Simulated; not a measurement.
# TiS2 monolayer (1T): modes against uniaxial strain along the armchair direction, normal to a, with the width clamped

Wanted: the shifts of the zone-centre modes of TiS2 monolayer (1T) with strain.

Program: an electronic-structure code. Level of theory: DFT LDA, scalar-relativistic, plane waves, PAW; PAW set soft_1. Results are calculated unless marked as measured.

### 1. The starting structure

The cell holds 3 atoms: 1 Ti and 2 S. Cell: a = 3.370 Å, b = 3.370 Å, c = 29.504 Å, α = 90.0°, β = 90.0°, γ = 120.0°. Vacuum lies along c. The height across the vacuum is the one that the program set for its solve, not the one typed.

### 2. Bringing the structure to rest

Harmonic phonons are second derivatives at a point where the forces vanish, and they are wanted at zero stress, so atoms and cell are relaxed first. The program lengthens the typed cell of 20.0 Å along the normal to 29.5 Å, as its cut-off of the electrostatics needs, and moves no atom.

input.yaml reads:

```yaml
crystal:
  lattice:
    - [3.37, 0.0, 0.0]
    - [-1.685, 2.91851, 0.0]
    - [0.0, 0.0, 20.0]
  atoms:
    - { symbol: Ti, position: [0.0, 0.0, 0.5] }
    - { symbol: S, position: [0.333333, 0.666667, 0.5713] }
    - { symbol: S, position: [0.666667, 0.333333, 0.4287] }
  periodic: [true, true, false]
kpoints:
  mp_grid: { grid: [15, 15, 1] }
hamiltonian:
  xc: lda
  pseudopotentials: { kind: paw, paw: { folder: soft_1 }, xc_functional: pbe }
scf:
  occupations: { method: gaussian, width: 0.1 }
output:
  forces: true
  stress: true
  eigenvalues: true
  write_density: true
  write_potential: true
  elf: true
  volumetric_format: npy
relax:
  adjacent_minimum: "off"
  f_tol: 0.005
  max_steps: 80
  cell: { stress_2d_tol: 0.02 }
```

On the command line:

```
dft run input.yaml --threads 4 --pin off --max-ram 16384MiB --backend cpu --events-out ev --progress --plain --runs-dir out
```

Numbers of over 12 decimals in the logs are rounded to 6 here.

Output:

```text
Warning: crystal.periodic: the lattice vector that does not repeat stood 0.000° off the slab's normal, 20.000 Å along it as the deck builds it. The run solves the slab on a vector along the normal, 29.504 Å long, with every atom where it was (on the deck's vector they left 17.15 Å outside them, and the widest stretch free of ions among them is 1.43 Å). A fractional position that the run reports is one of the run's ce [...]
Warning: the atoms were moved onto the symmetric positions of the space group found under crystal.symmetry.tolerance 1.0e-5 (fractional; no operation is sought that the atoms, as they stand in a round, miss by more than twice it, and no atom is moved by as much as it), and the run uses the moved positions. Before a round's move an operation carried an atom to 3.37e-6 Å from where it should land, the largest such dist [...]
crystal.periodic: the lattice vector that does not repeat stood 0.000° off the slab's normal, 20.000 Å along it as the deck builds it. The run solves the slab on a vector along the normal, 29.504 Å long, with every atom where it was (on the deck's vector they left 17.15 Å outside them, and the widest stretch free of ions among them is 1.43 Å). A fractional position that the run reports is one of the run's cell, which [...]
Engine: dft, aarch64-unknown-linux-gnu
Pseudopotentials: kind: paw
Pseudopotential: Ti, paw, valence charge 12, recommended cutoff 420 eV (normal), soft_1/Ti.paw
Pseudopotential: S, paw, valence charge 6, recommended cutoff 420 eV (normal), soft_1/S.paw
Functional definition: SPW92
  exchange = slater_x
  correlation = pw_c
Crystal: 3 atoms, lattice volume = 290.183 Å³
Basis set: ecut = 420 eV, 5727 PW (Γ)
Bands: 16, of which v1, the nominal top of the filled ones, is band 12 counted from 1 (11 counted from 0)
Symmetry: 12 space group operations
Space group: P-3m1 (ITA 164), of the structure as read, at distance tolerance 6.6e-5 Å
k-points: 27 of 225
Non-local potential: Ti, projectors of the file, l = 0: 3, l = 1: 2, l = 2: 3, l = 3: 1
Non-local potential: S, projectors of the file, l = 0: 2, l = 1: 2, l = 2: 1
PAW form: soft (Blöchl's): semilocal exchange-correlation on the pseudo side does not see the compensation charge
PAW frozen core: Ti, regenerated for the run's functional, and the local potential with it (the file was generated under x = pbe(κ = 0.804, μ = 0.219515), c = pbe(β = 0.066725))
PAW frozen core: S, regenerated for the run's functional, and the local potential with it (the file was generated under x = pbe(κ = 0.804, μ = 0.219515), c = pbe(β = 0.066725))
PAW one-centre angular grid: Ti, 590 points (default); XC on 64 Gauss nodes
PAW one-centre angular grid: S, 110 points (default); XC on 64 Gauss nodes
Initial density: superposition of atomic densities (neutral atoms: chi_scale 0, normalization atom)
Initial wavefunctions: pseudopotential atomic-orbital guess
Functional: x = slater, c = lda
SCF iter   1: F=—  HF=-4194.229451 eV  |F-HF|=—  |Δ(HF+E_count)|=         —  Δρ=3.04e-2  dr2=3.40e0  ethr=3.10e-3  ⟨swp⟩=16.3  Hψ=4518  notcnv=0
preconditioner: auto → none  [insulator: Δε(μ)=0.737 eV  Ē_g=7.754 eV  σ=0.100 eV  W_gap=1.00  n_scr=16 (ndim 8)  ℏωp=8.7 eV  f_vac=0.762  D(μ)=0.00/eV (n_scr^D=0)  ε∞_Penn≈2.3]
SCF iter   2: F=—  HF=-4194.423650 eV  |F-HF|=—  |Δ(HF+E_count)|=   1.94e-1  Δρ=4.97e-2  dr2=1.30e1  ethr=3.10e-3  ⟨swp⟩=5.1  Hψ=1539  notcnv=0  recentre
preconditioner: auto → LDOS  [metal: Δε(μ)=0.028 eV  Ē_g=6.052 eV  σ=0.100 eV  W_gap=0.16  n_scr=16 (ndim 8)  ℏωp=8.7 eV  f_vac=0.768  D(μ)=2.52/eV (n_scr^D=10)  β→1.0]
SCF iter   3: F=—  HF=-4193.503910 eV  |F-HF|=—  |Δ(HF+E_count)|=   9.20e-1  Δρ=1.60e-2  dr2=9.36e-1  ethr=3.10e-3  ⟨swp⟩=4.7  Hψ=1365  notcnv=0
SCF iter   4: F=—  HF=-4193.288859 eV  |F-HF|=—  |Δ(HF+E_count)|=   2.15e-1  Δρ=2.46e-3  dr2=1.79e-2  ethr=3.10e-3  ⟨swp⟩=3.2  Hψ=940  notcnv=0
SCF iter   5: F=—  HF=-4193.287918 eV  |F-HF|=—  |Δ(HF+E_count)|=   9.41e-4  Δρ=6.47e-4  dr2=8.08e-4  ethr=7.44e-5  ⟨swp⟩=3.3  Hψ=1041  notcnv=0
SCF iter   6: F=—  HF=-4193.287755 eV  |F-HF|=—  |Δ(HF+E_count)|=   1.63e-4  Δρ=1.74e-4  dr2=4.92e-5  ethr=3.37e-6  ⟨swp⟩=3.7  Hψ=1050  notcnv=0
SCF iter   7: F=—  HF=-4193.287693 eV  |F-HF|=—  |Δ(HF+E_count)|=   6.17e-5  Δρ=2.02e-5  dr2=1.94e-6  ethr=2.05e-7  ⟨swp⟩=2.3  Hψ=776  notcnv=0
SCF iter   8: F=—  HF=-4193.287693 eV  |F-HF|=—  |Δ(HF+E_count)|=   1.24e-7  Δρ=8.02e-6  dr2=1.64e-7  ethr=8.06e-9  ⟨swp⟩=3.4  Hψ=877  notcnv=0
iter 9 did not close the SCF: its close was put off until two iterations running show no level that it waits for move by more than its bar (scf_convergence_deferred on its scf_iter line)
SCF iter   9: F=-4193.287693 eV  HF=-4193.287693 eV  |F-HF|=4.91e-11  |Δ(HF+E_count)|=   1.27e-8  Δρ=4.56e-7  dr2=4.63e-10  ethr=4.17e-10  ⟨swp⟩=18.9  Hψ=4906  notcnv=0
SCF iter  10: F=-4193.287693 eV  HF=-4193.287693 eV  |F-HF|=1.82e-12  |Δ(HF+E_count)|=  1.98e-10  Δρ=9.28e-8  dr2=2.75e-11  ethr=1.93e-12  ⟨swp⟩=7.7  Hψ=2841  notcnv=0
SCF 1 converged in 10 iterations: F = -4193.287693 eV  dr2 = 2.75e-11
  greatest PAW one-centre occupation: 0.998 electrons in one spin orbital (limit 2), on the Ti atom at site 0 (counted from 0), in its partial waves of l = 0
relax step   1: F+E_penalty+E_count = -4193.28769292 eV  Δ(F+E_penalty+E_count) = +0.000e0 eV  max|allowed force component| = 4.060e-1 eV/Å  Δτ_max = 0.0000 Å  P = -2.357 N/m  Ω = 290.183 Å³  fix = [c, alpha, beta]  reactions: c -0.000 N/m  (10 SCF iters, dr2 threshold 1.00e-7 eV, accepted)
Crystal: 3 atoms, lattice volume = 284.837 Å³
Basis set: ecut = 420 eV, 5643 PW (Γ)
Initial density: handed on by an earlier stage of this run
Initial wavefunctions: those handed on with the density
iter 1 solved again at ethr=1.07e-4 eV; its pass at ethr=3.10e-3 eV (dr2=2.56e-2 eV) is discarded
SCF iter   1: F=—  HF=-4193.316436 eV  |F-HF|=—  |Δ(HF+E_count)|=         —  Δρ=1.71e-3  dr2=2.82e-2  ethr=1.07e-4  ⟨swp⟩=2.0  Hψ=4349  notcnv=0
preconditioner: auto → LDOS  [insulator: Δε(μ)=0.179 eV  Ē_g=7.067 eV  σ=0.100 eV  W_gap=0.70  n_scr=16 (ndim 8)  ℏωp=8.8 eV  f_vac=0.771  D(μ)=0.42/eV (n_scr^D=4)  ε∞_Penn≈2.6  β→1.0]
SCF iter   2: F=—  HF=-4193.333097 eV  |F-HF|=—  |Δ(HF+E_count)|=   1.67e-2  Δρ=4.30e-3  dr2=1.55e-1  ethr=1.07e-4  ⟨swp⟩=3.6  Hψ=1000  notcnv=0  recentre
SCF iter   3: F=—  HF=-4193.312370 eV  |F-HF|=—  |Δ(HF+E_count)|=   2.07e-2  Δρ=4.63e-4  dr2=1.50e-3  ethr=1.07e-4  ⟨swp⟩=3.1  Hψ=906  notcnv=0
SCF iter   4: F=—  HF=-4193.312453 eV  |F-HF|=—  |Δ(HF+E_count)|=   8.30e-5  Δρ=1.12e-4  dr2=3.09e-5  ethr=6.25e-6  ⟨swp⟩=2.8  Hψ=941  notcnv=0
SCF iter   5: F=—  HF=-4193.312362 eV  |F-HF|=—  |Δ(HF+E_count)|=   9.13e-5  Δρ=5.04e-5  dr2=6.11e-6  ethr=1.29e-7  ⟨swp⟩=2.8  Hψ=773  notcnv=0
SCF iter   6: F=—  HF=-4193.312362 eV  |F-HF|=—  |Δ(HF+E_count)|=   4.57e-7  Δρ=8.25e-6  dr2=7.75e-7  ethr=2.54e-8  ⟨swp⟩=3.5  Hψ=889  notcnv=0
SCF iter   7: F=-4193.312362 eV  HF=-4193.312362 eV  |F-HF|=1.09e-7  |Δ(HF+E_count)|=   8.76e-8  Δρ=4.52e-6  dr2=1.19e-7  ethr=1.25e-9  ⟨swp⟩=19.3  Hψ=4953  notcnv=0
SCF 2 converged in 7 iterations: F = -4193.312362 eV  dr2 = 1.19e-7
relax step   2: F+E_penalty+E_count = -4193.31236205 eV  Δ(F+E_penalty+E_count) = -2.467e-2 eV  max|allowed force component| = 7.816e-4 eV/Å  Δτ_max = 0.0190 Å  P = -0.533 N/m  Ω = 284.837 Å³  energy of the carried Pulay correction = +2.669e-4 eV  fix = [c, alpha, beta]  reactions: c -0.000 N/m  (7 SCF iters, dr2 threshold 3.00e-7 eV, accepted)
Crystal: 3 atoms, lattice volume = 281.466 Å³
Basis set: ecut = 420 eV, 5583 PW (Γ)
iter 1 solved again at ethr=5.72e-6 eV; its pass at ethr=3.10e-3 eV (dr2=1.37e-3 eV) is discarded
SCF iter   1: F=—  HF=-4193.314591 eV  |F-HF|=—  |Δ(HF+E_count)|=         —  Δρ=4.24e-4  dr2=1.58e-3  ethr=5.72e-6  ⟨swp⟩=3.3  Hψ=4508  notcnv=0
preconditioner: auto → LDOS  [insulator: Δε(μ)=0.125 eV  Ē_g=7.142 eV  σ=0.100 eV  W_gap=0.58  n_scr=16 (ndim 8)  ℏωp=8.9 eV  f_vac=0.771  D(μ)=0.53/eV (n_scr^D=4)  ε∞_Penn≈2.5  β→1.0]
SCF iter   2: F=—  HF=-4193.315073 eV  |F-HF|=—  |Δ(HF+E_count)|=   4.83e-4  Δρ=7.04e-4  dr2=5.26e-3  ethr=5.72e-6  ⟨swp⟩=3.7  Hψ=841  notcnv=0  recentre
SCF iter   3: F=—  HF=-4193.314338 eV  |F-HF|=—  |Δ(HF+E_count)|=   7.35e-4  Δρ=1.78e-4  dr2=2.31e-4  ethr=5.72e-6  ⟨swp⟩=3.1  Hψ=741  notcnv=0
SCF iter   4: F=—  HF=-4193.314222 eV  |F-HF|=—  |Δ(HF+E_count)|=   1.16e-4  Δρ=4.98e-5  dr2=7.94e-6  ethr=9.61e-7  ⟨swp⟩=2.6  Hψ=675  notcnv=0
iter 5 did not close the SCF: its close was put off until two iterations running show no level that it waits for move by more than its bar (scf_convergence_deferred on its scf_iter line)
SCF iter   5: F=-4193.314221 eV  HF=-4193.314221 eV  |F-HF|=3.46e-8  |Δ(HF+E_count)|=   1.56e-6  Δρ=1.13e-5  dr2=2.18e-7  ethr=1.25e-9  ⟨swp⟩=18.7  Hψ=5626  notcnv=0
SCF iter   6: F=-4193.314221 eV  HF=-4193.314221 eV  |F-HF|=4.82e-8  |Δ(HF+E_count)|=   4.64e-8  Δρ=5.06e-6  dr2=6.69e-8  ethr=9.08e-10  ⟨swp⟩=12.0  Hψ=4102  notcnv=0
SCF 3 converged in 6 iterations: F = -4193.314221 eV  dr2 = 6.69e-8
relax step   3: F+E_penalty+E_count = -4193.31422064 eV  Δ(F+E_penalty+E_count) = -1.859e-3 eV  max|allowed force component| = 3.577e-3 eV/Å  Δτ_max = 0.0088 Å  P = +0.048 N/m  Ω = 281.466 Å³  energy of the carried Pulay correction = +4.378e-4 eV  fix = [c, alpha, beta]  reactions: c +0.000 N/m  (6 SCF iters, dr2 threshold 3.00e-7 eV, accepted)
[...]
relax step   4: F+E_penalty+E_count = -4193.31422518 eV  Δ(F+E_penalty+E_count) = -4.543e-6 eV  max|allowed force component| = 1.418e-4 eV/Å  Δτ_max = 0.0011 Å  P = +0.001 N/m  Ω = 281.790 Å³  energy of the carried Pulay correction = +4.212e-4 eV  fix = [c, alpha, beta]  reactions: c +0.000 N/m  (5 SCF iters, dr2 threshold 3.55e-9 eV, accepted)
Initial wavefunctions: pseudopotential atomic-orbital guess (no wavefunctions were taken with the density)
iter 1 solved again at ethr=1.80e-7 eV; its pass at ethr=3.10e-3 eV (dr2=4.33e-5 eV) is discarded
SCF iter   1: F=—  HF=-4193.313904 eV  |F-HF|=—  |Δ(HF+E_count)|=         —  Δρ=1.75e-5  dr2=9.62e-8  ethr=1.80e-7  ⟨swp⟩=6.4  Hψ=6401  notcnv=0
preconditioner: auto → LDOS  [insulator: Δε(μ)=0.133 eV  Ē_g=7.144 eV  σ=0.100 eV  W_gap=0.60  n_scr=16 (ndim 8)  ℏωp=8.8 eV  f_vac=0.771  D(μ)=0.51/eV (n_scr^D=4)  ε∞_Penn≈2.5  β→1.0]
SCF iter   2: F=—  HF=-4193.313814 eV  |F-HF|=—  |Δ(HF+E_count)|=   9.04e-5  Δρ=3.25e-6  dr2=4.27e-8  ethr=4.01e-10  ⟨swp⟩=4.3  Hψ=1193  notcnv=0
SCF iter   3: F=—  HF=-4193.313814 eV  |F-HF|=—  |Δ(HF+E_count)|=   6.23e-9  Δρ=2.55e-6  dr2=2.34e-8  ethr=1.78e-10  ⟨swp⟩=3.6  Hψ=1045  notcnv=0
SCF iter   4: F=—  HF=-4193.313814 eV  |F-HF|=—  |Δ(HF+E_count)|=   5.24e-9  Δρ=9.14e-7  dr2=3.91e-9  ethr=9.76e-11  ⟨swp⟩=2.9  Hψ=698  notcnv=0
SCF iter   5: F=—  HF=-4193.313814 eV  |F-HF|=—  |Δ(HF+E_count)|=   1.22e-9  Δρ=2.20e-7  dr2=1.96e-10  ethr=1.63e-11  ⟨swp⟩=3.6  Hψ=953  notcnv=0
SCF iter   6: F=—  HF=-4193.313814 eV  |F-HF|=—  |Δ(HF+E_count)|=  7.09e-11  Δρ=4.43e-8  dr2=6.86e-12  ethr=1.00e-12  ⟨swp⟩=3.7  Hψ=912  notcnv=0
SCF iter   7: F=-4193.313814 eV  HF=-4193.313814 eV  |F-HF|=1.73e-11  |Δ(HF+E_count)|=  1.46e-11  Δρ=5.48e-9  dr2=1.14e-13  ethr=1.00e-12  ⟨swp⟩=13.1  Hψ=3112  notcnv=0
SCF 5 converged in 7 iterations: F = -4193.313814 eV  dr2 = 1.14e-13
relax step   5: F+E_penalty+E_count = -4193.31381371 eV  Δ(F+E_penalty+E_count) = +4.115e-4 eV  max|allowed force component| = 8.914e-5 eV/Å  Δτ_max = 0.0000 Å  P = +0.000 N/m  Ω = 281.790 Å³  fix = [c, alpha, beta]  reactions: c +0.000 N/m  stress off target by 3.15e-4 N/m on what of the cell is left free  SCF on the basis re-selected at this cell (its energy is not comparable with the rows above)  (7 SCF iters)
basis re-selected at this cell: Δ(F+E_penalty+E_count) = +4.115e-4 eV, ΔP = -0.000 N/m vs the last step (what re-selecting the basis moved, of the pressure what is left beyond the Pulay correction that the steps carried, after the strain that the cell walked since its last selection, with what the two solves' SCF thresholds leave and, on support functions, any second-order correction that the steps lacked; it is no m [...]
WARN: The output density's exchange-correlation potential varies sharply where the density is thin. Do not read a vacuum level from v_tot or v_xc, or from such a field of the output density. On a cell that repeats whose density bears no net charge and no dipole along the vacuum's axis use v_es (v_loc + v_h of the components); under efield.dipole_correction with no amplitude use v_es + v_field, which holds any externa [...]
SCF converged after 7 iterations
Free energy (F): -4193.313814 eV
Harris-Foulkes:  -4193.313814 eV  (|F-HF|=1.73e-11)
Internal energy: -4193.311259 eV  (E = F + TS)
E sigma→0 (E₀):  -4193.312536 eV
Entropy (-TS):   -0.002555 eV (-0.852 meV/atom)
Fermi energy:    -5.959725 eV
--- Per-component energies (eV) ---
  E_band       = -540.703087
  E_kinetic    = 492.975862
  E_local      = -34457.342499  (includes V_loc(G=0)·N_el)
  E_nonlocal   = 135.014586
  E_hartree    = 16897.044015
  E_xc         = -292.281270
  E_vxc        = -311.875290  (∫ρ·V_xc dr)
  E_paw        = -2146.626746  (= ΣΔE_a)
  E_vpaw       = -193.563732  (= ΣTr[D̂ρ^β])
  E_aug_tail   = -0.000077  (compensation charges beyond the density's cutoff)
  E_ewald      = 15177.272524
  E_core_change = 0.632346  (= ΣΔE_core)
  E_smearing   = -0.002555  (= −TS)
  E_closure    = 0.000000  (closes the sum)
  Σ components = -4193.313814   (vs F -4193.313814, Δ=0.00e0)
--- Forces (eV/Å), atoms counted from 1 ---
  atom   1  Ti     0.00000000     0.00000000     0.00000000
  atom   2  S      0.00000000     0.00000000    -0.00008914
  atom   3  S     -0.00000000    -0.00000000     0.00008914
  max |Σ_I F_I| component: 1.85e-17 eV/Å
--- 2D stress c σ (N/m, compression-positive) ---
        0.000315       0.000000      -0.000000
        0.000000       0.000315       0.000000
       -0.000000       0.000000       0.000000
  P = ½ c Tr σ = 0.0003 N/m
--- Band table (eV; the first three rows and the last of 27) ---
  k-point 0: bands = [... 8 lower, -8.6705, -7.4644, -5.6743, -5.6743, -5.4228, -5.4228, -4.8465, -1.9609]
  k-point 1: bands = [... 8 lower, -8.6489, -7.2841, -6.2754, -6.0594, -5.2350, -5.0483, -4.7006, -2.1948]
  k-point 2: bands = [... 8 lower, -8.5941, -7.2129, -6.9970, -6.5044, -5.2687, -4.6431, -4.4290, -2.6179]
  k-point 26: bands = [... 8 lower, -10.1153, -8.6836, -8.3777, -8.3777, -4.6220, -4.1498, -4.1498, -2.4061]
--- Relaxed structure (4 steps of the walk, 4 accepted, 1 SCFs on fresh bases) ---
  F+E_penalty+E_count = -4193.31381371 eV   max|allowed force component| = 8.914e-5 eV/Å   (the final SCF, on the basis selected at the relaxed cell)
  cell:  # Å, volume = 281.7904 Å³
    - [3.320911, 0.0, 0]
    - [-1.660456, 2.875994, 0]
    - [0, 0, 29.504]
  atoms:
    - { symbol: Ti, position: [0, 0, 0.338937] }
    - { symbol: S, position: [0.333333, 0.666667, 0.386889] }
    - { symbol: S, position: [0.666667, 0.333333, 0.290985] }
```

Wall time 15 s (4 threads of Arm Neoverse V1, shared host); peak memory 0.57 GiB.

The steps of the relaxation:

| step | energy less that of the first step (eV) | largest force component (eV/Å) | volume (Å³) |
| --- | --- | --- | --- |
| 1 | 0.0000 | 0.4060 | 290.18 |
| 2 | -0.0247 | 0.0008 | 284.84 |
| 3 | -0.0265 | 0.0036 | 281.47 |
| 4 | -0.0265 | 0.0001 | 281.79 |
| 5* | -0.0261 | 0.0001 | 281.79 |

Relaxation steps marked * repeat the geometry before them on a plane-wave basis chosen anew for their cell, so energy and pressure can jump there.

The run keeps the 12 symmetry operations that it works with, so distortions that break them were not tested.

| cell as run | before | after | change |
| --- | --- | --- | --- |
| a (Å) | 3.370 | 3.321 | -1.5 % |
| b (Å) | 3.370 | 3.321 | -1.5 % |

The atoms that moved most (Å, along periodic axes as changes of fractional coordinates times the final cell, across vacuum about the mean position):

| atom | dx | dy | dz | length |
| --- | --- | --- | --- | --- |
| S2 | 0.000 | 0.000 | -0.011 | 0.011 |
| S3 | 0.000 | 0.000 | 0.011 | 0.011 |

The relaxed structure:

```cif
data_structure
_symmetry_space_group_name_H-M 'P 1'
_symmetry_Int_Tables_number 1
_cell_length_a 3.3209
_cell_length_b 3.3209
_cell_length_c 29.5040
_cell_angle_alpha 90.000
_cell_angle_beta 90.000
_cell_angle_gamma 120.000
_cell_volume 281.79
loop_
_atom_site_label
_atom_site_type_symbol
_atom_site_fract_x
_atom_site_fract_y
_atom_site_fract_z
_atom_site_occupancy
Ti1 Ti 0.00000 0.00000 0.33894 1
S2 S 0.33333 0.66667 0.38689 1
S3 S 0.66667 0.33333 0.29099 1
```

This step gave:

- gap on the k-mesh: 0 eV
- area per atom: 3.184 Å²

Valence density in the ac plane at fractional y = 0.000, with atoms of Ti within 0.2 Å of it. It is the smooth field of the valence electrons, not physical close to the nuclei.

Values in units of 1e0 e/Å³, 24 rows by 14 columns, each cell a mean:
```
0.0 0.0 0.0 0.0 0.0 0.0 0.0 0.0 0.0 0.0 0.0 0.0 0.0 0.0
0.0 0.0 0.0 0.0 0.0 0.0 0.0 0.0 0.0 0.0 0.0 0.0 0.0 0.0
0.0 0.0 0.0 0.0 0.0 0.0 0.0 0.0 0.0 0.0 0.0 0.0 0.0 0.0
0.0 0.0 0.0 0.0 0.0 0.0 0.0 0.0 0.0 0.0 0.0 0.0 0.0 0.0
0.0 0.0 0.0 0.0 0.0 0.0 0.0 0.0 0.0 0.0 0.0 0.0 0.0 0.0
0.0 0.0 0.0 0.0 0.0 0.0 0.0 0.0 0.0 0.0 0.0 0.0 0.0 0.0
0.0 0.0 0.0 0.0 0.0 0.0 0.0 0.0 0.0 0.0 0.0 0.0 0.0 0.0
0.0 0.0 0.0 0.0 0.0 0.0 0.0 0.0 0.0 0.0 0.0 0.0 0.0 0.0
0.0 0.0 0.0 0.0 0.0 0.0 0.0 0.0 0.0 0.0 0.0 0.0 0.0 0.0
0.0 0.0 0.0 0.0 0.0 0.0 0.0 0.0 0.0 0.0 0.0 0.0 0.0 0.0
0.0 0.0 0.0 0.0 0.0 0.0 0.0 0.0 0.0 0.0 0.0 0.0 0.0 0.0
0.0 0.0 0.0 0.0 0.0 0.0 0.0 0.0 0.0 0.0 0.0 0.0 0.0 0.0
0.0 0.0 0.0 0.0 0.0 0.0 0.0 0.0 0.0 0.0 0.0 0.0 0.0 0.0
0.0 0.0 0.0 0.0 0.0 0.0 0.1 0.1 0.1 0.0 0.0 0.0 0.0 0.0
0.1 0.1 0.1 0.2 0.3 0.3 0.4 0.4 0.4 0.3 0.2 0.2 0.1 0.1
6.9 5.6 3.0 1.1 0.4 0.3 0.3 0.3 0.3 0.3 0.5 1.3 3.4 5.9
2.2 1.8 1.0 0.5 0.3 0.4 0.4 0.4 0.4 0.3 0.3 0.5 1.1 1.9
0.0 0.1 0.1 0.1 0.1 0.2 0.2 0.3 0.2 0.2 0.1 0.1 0.1 0.1
0.0 0.0 0.0 0.0 0.0 0.0 0.0 0.0 0.0 0.0 0.0 0.0 0.0 0.0
0.0 0.0 0.0 0.0 0.0 0.0 0.0 0.0 0.0 0.0 0.0 0.0 0.0 0.0
0.0 0.0 0.0 0.0 0.0 0.0 0.0 0.0 0.0 0.0 0.0 0.0 0.0 0.0
0.0 0.0 0.0 0.0 0.0 0.0 0.0 0.0 0.0 0.0 0.0 0.0 0.0 0.0
0.0 0.0 0.0 0.0 0.0 0.0 0.0 0.0 0.0 0.0 0.0 0.0 0.0 0.0
0.0 0.0 0.0 0.0 0.0 0.0 0.0 0.0 0.0 0.0 0.0 0.0 0.0 0.0
```
Columns run along a (3.3 Å), rows up along c (29.5 Å). Atoms in or near the plane, at fractional coordinates: Ti at (0.00, 0.34).

[end of part 1 of 3]

[Logs are printed without paths, hosts, clocks, repeated set-up lines and the standing remarks that a program may print on its own settings, such as how far it seeks lower states.]

[Hosts, paths, dates, database ids (printed as entryN), source tags and the programs' standing remarks are cut or masked in the printed files.]
